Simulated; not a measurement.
# I(V) of Pb(111) / 4.5 Å / 1 layer Y(0001) / 5.5 Å / Pb(111)

Wanted: I(V), the biased transmission and the potential profile of Pb(111) / 4.5 Å / 1 layer Y(0001) / 5.5 Å / Pb(111).

Main program and level: unnamed code; plane-wave DFT, PBE, PAW files; density and current solved under bias between two reservoirs (Landauer), atoms on ideal sites; PAW set soft_1.

### Step 1. Starting point

The cell holds 21 atoms: 20 Pb and 1 Y. Cell: a = 3.501 Å, b = 3.501 Å, c = 75.450 Å, α = 90.0°, β = 90.0°, γ = 120.0°. It derives from Pb and Y. Regions: left lead, 10 atoms (10 Pb); right lead, 10 atoms (10 Pb); film, 1 atom (1 Y). Vacuum lies along c.

### Step 2. With a voltage probe of 100 meV

The density is solved on a 6×6 mesh with one point along the slab's normal, since vacuum closes the cell; the transmission takes a finer 12×12 mesh, because tunnelling weighs small parts of the zone. The current is taken at 300 K, and the energy step of 0.036 eV resolves that Fermi function; the density is filled with the wider smearing of 0.1 eV, which the coarser mesh needs. The outer part of each lead acts as a reservoir. The middle film gets a voltage probe: a level width of 0.1 eV and a Fermi level of its own, at which no net current enters it.

input.yaml reads:

```yaml
crystal:
  lattice:
    - [3.5007442523, 0.0, 0.0]
    - [-1.7503721261, 3.0317334546, 0.0]
    - [0.0, 0.0, 75.4502228287]
  atoms:
    - { symbol: Pb, position: [0.0, 0.0, 0.0927763993] }
    - { symbol: Pb, position: [0.3333333333, 0.6666666667, 0.1306602597] }
    - { symbol: Pb, position: [0.6666666667, 0.3333333333, 0.1685441202] }
    - { symbol: Pb, position: [0.0, 0.0, 0.2064279806] }
    - { symbol: Pb, position: [0.3333333333, 0.6666666667, 0.2443118411] }
    - { symbol: Pb, position: [0.6666666667, 0.3333333333, 0.2821957016] }
    - { symbol: Pb, position: [0.0, 0.0, 0.320079562] }
    - { symbol: Pb, position: [0.3333333333, 0.6666666667, 0.3579634225] }
    - { symbol: Pb, position: [0.6666666667, 0.3333333333, 0.3958472829] }
    - { symbol: Pb, position: [0.0, 0.0, 0.4337311434] }
    - { symbol: "Y", position: [0.3333333333, 0.6666666667, 0.4933731143] }
    - { symbol: Pb, position: [0.6666666667, 0.3333333333, 0.5662688566] }
    - { symbol: Pb, position: [0.0, 0.0, 0.6041527171] }
    - { symbol: Pb, position: [0.3333333333, 0.6666666667, 0.6420365775] }
    - { symbol: Pb, position: [0.6666666667, 0.3333333333, 0.679920438] }
    - { symbol: Pb, position: [0.0, 0.0, 0.7178042984] }
    - { symbol: Pb, position: [0.3333333333, 0.6666666667, 0.7556881589] }
    - { symbol: Pb, position: [0.6666666667, 0.3333333333, 0.7935720194] }
    - { symbol: Pb, position: [0.0, 0.0, 0.8314558798] }
    - { symbol: Pb, position: [0.3333333333, 0.6666666667, 0.8693397403] }
    - { symbol: Pb, position: [0.6666666667, 0.3333333333, 0.9072236007] }
kpoints:
  mp_grid: { grid: [6, 6, 1] }
hamiltonian:
  xc: pbe
  pseudopotentials: { kind: paw, paw: { folder: soft_1 } }
scf:
  occupations: { method: fermi_dirac, width: 0.1 }
  max_iter: 80
output:
  current_voltage:
    leads: [[4, 5], [15, 16]]
    bias: [0.5]
    kmesh: [12, 12]
    de: 0.036
    electrode_ends: [9, 11]
    voltage_probe: { sites: [10, 10], broadening: 0.1 }
  write_potential: true
  write_density: true
  volumetric_format: npy
```

On the command line:

```bash
$ dft run input.yaml --threads 4 --pin off --max-ram 15360MiB --backend cpu --events-out ev --progress --plain --runs-dir out
```

Numbers of over 12 decimals in the logs are rounded to 6 here.

Output:

```text
Engine: dft, aarch64-unknown-linux-gnu
Pseudopotentials: kind: paw
Pseudopotential: Pb, paw, valence charge 14, recommended cutoff 420 eV (normal), soft_1/Pb.paw
Pseudopotential: Y, paw, valence charge 11, recommended cutoff 420 eV (normal), soft_1/Y.paw
Functional definition: PBE
  parameter kappa = 0.804
  parameter beta = 0.066725
  exchange = pbe_x(kappa = kappa, mu = beta*pi^2/3)
  correlation = pbe_c(beta = beta)
Crystal: 21 atoms, lattice volume = 800.778 Å³
Basis set: ecut = 420 eV, 15571 PW (Γ)
Bands: 175, of which v1, the nominal top of the filled ones, is band 146 counted from 1 (145 counted from 0)
Symmetry: 6 space group operations
Space group: P3m1 (ITA 156), of the structure as read, at distance tolerance 9.3e-5 Å
k-points: 7 of 36 (time reversal used)
Non-local potential: Pb, projectors of the file, l = 0: 2, l = 1: 2, l = 2: 2, l = 3: 1
Non-local potential: Y, projectors of the file, l = 0: 3, l = 1: 2, l = 2: 2, l = 3: 1
PAW form: soft (Blöchl's): semilocal exchange-correlation on the pseudo side does not see the compensation charge
PAW one-centre angular grid: Pb, 590 points (default); XC on 64 Gauss nodes
PAW one-centre angular grid: Y, 590 points (default); XC on 64 Gauss nodes
Initial wavefunctions: pseudopotential atomic-orbital guess
Functional: x = pbe(κ = 0.804, μ = 0.219515), c = pbe(β = 0.066725)
SCF iter   1: F=—  HF=-242023.581909 eV  |F-HF|=—  |Δ(HF+E_count)|=         —  Δρ=1.14e-2  dr2=4.02e1  ethr=3.10e-3  ⟨swp⟩=7.6  Hψ=4914  notcnv=0
preconditioner: auto → LDOS  [metal: Δε(μ)=0.010 eV  Ē_g=15.607 eV  σ=0.100 eV  W_gap=0.03  n_scr=204 (ndim 8)  ℏωp=22.3 eV  f_vac=0.157  D(μ)=17.26/eV (n_scr^D=46)  β→1.0]
SCF iter   2: F=—  HF=-242022.931725 eV  |F-HF|=—  |Δ(HF+E_count)|=   6.50e-1  Δρ=5.52e-3  dr2=3.09e-1  ethr=3.10e-3  ⟨swp⟩=2.1  Hψ=1610  notcnv=0  defer=52
SCF iter   3: F=—  HF=-242022.985963 eV  |F-HF|=—  |Δ(HF+E_count)|=   5.42e-2  Δρ=1.80e-3  dr2=2.50e-1  ethr=1.06e-4  ⟨swp⟩=2.1  Hψ=2373  notcnv=0  defer=53
SCF iter   4: F=—  HF=-242022.979853 eV  |F-HF|=—  |Δ(HF+E_count)|=   6.11e-3  Δρ=7.27e-4  dr2=1.62e-1  ethr=8.59e-5  ⟨swp⟩=1.3  Hψ=1179  notcnv=0  defer=53
SCF iter   5: F=—  HF=-242022.978877 eV  |F-HF|=—  |Δ(HF+E_count)|=   9.75e-4  Δρ=2.76e-4  dr2=4.19e-2  ethr=5.56e-5  ⟨swp⟩=1.0  Hψ=1172  notcnv=0  defer=53
SCF iter   6: F=—  HF=-242022.978706 eV  |F-HF|=—  |Δ(HF+E_count)|=   1.71e-4  Δρ=1.52e-4  dr2=6.88e-3  ethr=1.44e-5  ⟨swp⟩=1.0  Hψ=1172  notcnv=0  defer=53
SCF iter   7: F=—  HF=-242022.978638 eV  |F-HF|=—  |Δ(HF+E_count)|=   6.84e-5  Δρ=3.38e-5  dr2=9.87e-5  ethr=2.37e-6  ⟨swp⟩=1.1  Hψ=1173  notcnv=0  defer=53
SCF iter   8: F=—  HF=-242022.979084 eV  |F-HF|=—  |Δ(HF+E_count)|=   4.46e-4  Δρ=8.89e-6  dr2=3.54e-6  ethr=3.39e-8  ⟨swp⟩=2.1  Hψ=2244  notcnv=0  defer=53
SCF iter   9: F=—  HF=-242022.979084 eV  |F-HF|=—  |Δ(HF+E_count)|=   4.68e-7  Δρ=3.34e-6  dr2=4.12e-7  ethr=1.22e-9  ⟨swp⟩=2.1  Hψ=2215  notcnv=0  defer=53
SCF iter  10: F=—  HF=-242022.979084 eV  |F-HF|=—  |Δ(HF+E_count)|=   1.41e-8  Δρ=1.12e-6  dr2=1.70e-7  ethr=3.44e-11  ⟨swp⟩=9.9  Hψ=5124  notcnv=0
SCF iter  11: F=-242022.979084 eV  HF=-242022.979084 eV  |F-HF|=2.62e-10  |Δ(HF+E_count)|=  7.28e-10  Δρ=3.52e-7  dr2=2.26e-9  ethr=3.44e-11  ⟨swp⟩=2.1  Hψ=2266  notcnv=0
SCF 1 converged in 11 iterations: F = -242022.979084 eV  dr2 = 2.26e-9
  greatest PAW one-centre occupation: 0.993 electrons in one spin orbital (limit 2), on the Y atom at site 10 (counted from 0), in its partial waves of l = 0
bias +0 V, iteration  1: dr2 2.26e-2 eV, mean Fermi level 8.2077 eV
bias +0 V, iteration  2: dr2 5.92e-4 eV, mean Fermi level 8.2082 eV
bias +0 V, iteration  3: dr2 1.19e-4 eV, mean Fermi level 8.2084 eV
bias +0 V, iteration  4: dr2 2.19e-5 eV, mean Fermi level 8.2084 eV
bias +0 V, iteration  5: dr2 4.70e-6 eV, mean Fermi level 8.2085 eV
bias +0 V, iteration  6: dr2 3.50e-7 eV, mean Fermi level 8.2085 eV
bias +0 V, iteration  7: dr2 6.96e-8 eV, mean Fermi level 8.2085 eV
transmission: 78 of 741 steps passed
transmission: 149 of 741 steps passed
[...]
transmission: 741 of 741 steps passed
bias +0.5 V, iteration  1: dr2 1.60e2 eV, mean Fermi level 8.1771 eV
bias +0.5 V, iteration  2: dr2 1.64e1 eV, mean Fermi level 8.1993 eV
bias +0.5 V, iteration  3: dr2 4.01e-2 eV, mean Fermi level 8.2019 eV
bias +0.5 V, iteration  4: dr2 1.11e-3 eV, mean Fermi level 8.2030 eV
bias +0.5 V, iteration  5: dr2 3.22e-4 eV, mean Fermi level 8.2031 eV
bias +0.5 V, iteration  6: dr2 6.58e-5 eV, mean Fermi level 8.2032 eV
bias +0.5 V, iteration  7: dr2 1.85e-5 eV, mean Fermi level 8.2033 eV
bias +0.5 V, iteration  8: dr2 3.78e-7 eV, mean Fermi level 8.2033 eV
bias +0.5 V, iteration  9: dr2 1.87e-8 eV, mean Fermi level 8.2033 eV
transmission: 75 of 741 steps passed
transmission: 149 of 741 steps passed
[...]
transmission: 741 of 741 steps passed
bias +0.5 V, iteration  1: dr2 3.13e-1 eV, mean Fermi level 8.1945 eV
bias +0.5 V, iteration  2: dr2 5.25e-3 eV, mean Fermi level 8.1999 eV
bias +0.5 V, iteration  3: dr2 5.25e-4 eV, mean Fermi level 8.1989 eV
bias +0.5 V, iteration  4: dr2 3.66e-5 eV, mean Fermi level 8.1989 eV
bias +0.5 V, iteration  5: dr2 8.66e-6 eV, mean Fermi level 8.1989 eV
bias +0.5 V, iteration  6: dr2 1.03e-7 eV, mean Fermi level 8.1989 eV
bias +0.5 V, iteration  7: dr2 5.71e-8 eV, mean Fermi level 8.1990 eV
transmission: 75 of 741 steps passed
transmission: 149 of 741 steps passed
[...]
transmission: 741 of 741 steps passed
bias +0.5 V, iteration  1: dr2 5.85e-2 eV, mean Fermi level 8.2028 eV
bias +0.5 V, iteration  2: dr2 7.75e-4 eV, mean Fermi level 8.2006 eV
bias +0.5 V, iteration  3: dr2 5.36e-5 eV, mean Fermi level 8.2010 eV
bias +0.5 V, iteration  4: dr2 2.33e-6 eV, mean Fermi level 8.2010 eV
bias +0.5 V, iteration  5: dr2 1.67e-6 eV, mean Fermi level 8.2010 eV
bias +0.5 V, iteration  6: dr2 1.47e-8 eV, mean Fermi level 8.2009 eV
transmission: 75 of 741 steps passed
transmission: 149 of 741 steps passed
[...]
transmission: 741 of 741 steps passed
WARN: The output density's exchange-correlation potential varies sharply where the density is thin. Do not read a vacuum level from v_tot or v_xc, or from such a field of the output density. On a cell that repeats whose density bears no net charge and no dipole along the vacuum's axis use v_es (v_loc + v_h of the components); under efield.dipole_correction with no amplitude use v_es + v_field, which holds any externa [...]
SCF converged after 11 iterations
Free energy (F): -242022.979084 eV
Harris-Foulkes:  -242022.979084 eV  (|F-HF|=2.62e-10)
Internal energy: -242022.459365 eV  (E = F + TS)
E sigma→0 (E₀):  -242022.719225 eV
Entropy (-TS):   -0.519719 eV (-24.749 meV/atom)
Fermi energy:    8.204604 eV
--- Per-component energies (eV) ---
  E_band       = -1669.131031
  E_kinetic    = 6177.483065
  E_local      = -168204.780506  (includes V_loc(G=0)·N_el)
  E_nonlocal   = 6129.994224
  E_hartree    = 81309.547153
  E_xc         = -4293.189776
  E_vxc        = -2963.011444  (∫ρ·V_xc dr)
  E_paw        = -210676.844366  (= ΣΔE_a)
  E_vpaw       = -5427.907126  (= ΣTr[D̂ρ^β])
  E_aug_tail   = -0.000106  (compensation charges beyond the density's cutoff)
  E_ewald      = 47535.330947
  E_smearing   = -0.519719  (= −TS)
  E_closure    = -0.000000  (closes the sum)
  Σ components = -242022.979084   (vs F -242022.979084, Δ=0.00e0)
--- Band table (eV; the first three rows and the last of 7) ---
  k-point 0: bands = [... 142 lower, 10.5648, 11.3572, 11.5710, 11.7830, 11.7830, 11.9913, 12.3716, 12.9504, ... 25 higher]
  k-point 1: bands = [... 142 lower, 10.2054, 10.2147, 10.3740, 10.3778, 10.3872, 10.6207, 10.6286, 10.8109, ... 25 higher]
  k-point 2: bands = [... 142 lower, 7.4863, 7.6981, 7.7059, 8.0119, 8.2100, 8.2672, 8.2724, 8.3751, ... 25 higher]
  k-point 6: bands = [... 142 lower, 6.5520, 6.5553, 6.5553, 6.5571, 6.8091, 6.8163, 7.0783, 7.0795, ... 25 higher]
--- Current–voltage curve ---
  leads      : [4, 5] from 7.00 to 32.73 and [15, 16] from 42.73 to 68.45 Å, reservoirs outside 23.37 and 52.08
  electrodes : end at 32.73 and 42.73 Å
  density    : 224 bands, filled at a thermal energy of 1.000e-1 eV; current at 300 K
  bias (V)   current (A)   every other point   every other energy   edges, levels   drop (V)   electrons moved   misfit (meV)   iterations
        +0      0.0000e0            0.0000e0             0.0000e0        0.0000e0     +0.000            0.00e0           17.7   7
      +0.5     8.0863e-6           7.2092e-6            8.1053e-6      1.2518e-10     +0.445           9.22e-3           20.8   22
  At 0 V the conductance is 2.1475e-5 S, 2.0234e14 S/m².
```

It took 6.8 min on 4 threads of Arm Neoverse V1, shared host; peak memory 3.7 GiB.

This step gave:

```
free energy                               : -242022.9791 eV
energy at zero smearing                   : -242022.7192 eV
Fermi energy                              : 8.205 eV
conductance at 0 V                        : 2.02e14 S/m²
conductance at 0 V per cell               : 0.2772 G₀
current at 0.5 V                          : 8.09e-6 A
voltage drop at 0.5 V                     : 0.4453 V
cell area                                 : 10.61 Å²
I/V at the lowest positive bias, per cell : 0.2087 G₀
```

Cell area 10.613 Å². The current through one cell, I by bias:

| bias (V) | current through one cell, I (μA) |
| --- | --- |
| 0.000 | 0 |
| 0.500 | 8.09 |

Curves for up to five of the biases; the window between the two Fermi levels is ±V/2. Transmission per spin, zone mean against energy, zero at the mean Fermi level; read off at these points:

```
energy (eV)     0 V   0.5 V
     -0.540       -  0.0278
     -0.504       -  0.0290
     -0.432       -  0.0322
     -0.396       -  0.0343
     -0.324       -  0.0404
     -0.288  0.0697  0.0449
     -0.216  0.0909  0.0568
     -0.180   0.102  0.0648
     -0.144   0.117  0.0741
     -0.072   0.149   0.103
     -0.036   0.162   0.116
      0.000   0.173   0.129
      0.036   0.181   0.142
      0.072   0.185   0.156
      0.108   0.187   0.170
      0.144   0.186   0.184
      0.180   0.186   0.193
      0.216   0.185   0.198
      0.288   0.179   0.204
      0.324       -   0.205
      0.396       -   0.204
      0.432       -   0.199
      0.504       -   0.185
      0.540       -   0.179
```

The open channels of the leads at 0 V, zone mean by energy, zero at the Fermi level:

```
energy (eV)  channels left  channels right
     -0.288           1.26            1.26
     -0.252           1.26            1.26
     -0.216           1.26            1.26
     -0.180           1.30            1.30
     -0.144           1.38            1.38
     -0.108           1.34            1.34
     -0.072           1.34            1.34
     -0.036           1.34            1.34
      0.000           1.34            1.34
      0.036           1.34            1.34
      0.072           1.34            1.34
      0.108           1.34            1.34
      0.144           1.17            1.34
      0.180           1.22            1.22
      0.216           1.22            1.22
      0.252           1.22            1.22
      0.288           1.22            1.22
```

Table of Hartree potential energy less that at 0 V, planar mean, 0.5 V by z:

```
z (Å)  Hartree potential energy less that at 0 V, planar mean, 0.5 V (eV)
    0                                                             -0.0107
    2                                                              0.0832
    4                                                               0.176
    6                                                               0.239
    8                                                               0.242
   10                                                               0.242
   12                                                               0.238
   14                                                               0.234
   16                                                               0.233
   18                                                               0.225
   20                                                               0.216
   22                                                               0.220
   24                                                               0.219
   26                                                               0.203
   28                                                               0.201
   30                                                               0.204
   32                                                               0.208
   34                                                               0.198
   36                                                               0.164
   38                                                               0.191
   40                                                             -0.0923
   42                                                              -0.229
   44                                                              -0.223
   46                                                              -0.219
   48                                                              -0.222
   50                                                              -0.221
   52                                                              -0.228
   54                                                              -0.241
   56                                                              -0.237
   58                                                              -0.239
   60                                                              -0.252
   62                                                              -0.254
   64                                                              -0.253
   66                                                              -0.254
   68                                                              -0.257
   70                                                              -0.243
   72                                                              -0.170
   74                                                             -0.0786
```

The biased cycles converged, and the potential of a lead differs from one period to the next by at most 21 meV, within some hundredths of an eV as wanted.

By hand: at 0.5 V the transmission averages 0.129 per spin between −V/2 and V/2, so I ≈ G0 T V = 7.748×10⁻⁵ S × 0.129 × 0.5 V = 5.0e-6 A, against 8.1e-6 A from the program's sum. The listed transmission is the coherent part alone; the rest of the current passes by way of the voltage probe.

[end of part 1 of 2]

[Logs are printed without paths, hosts, clocks, repeated set-up lines and the standing remarks that a program may print on its own settings, such as how far it seeks lower states.]

[Hosts, paths, dates, database ids (printed as entryN), source tags and the programs' standing remarks are cut or masked in the printed files.]
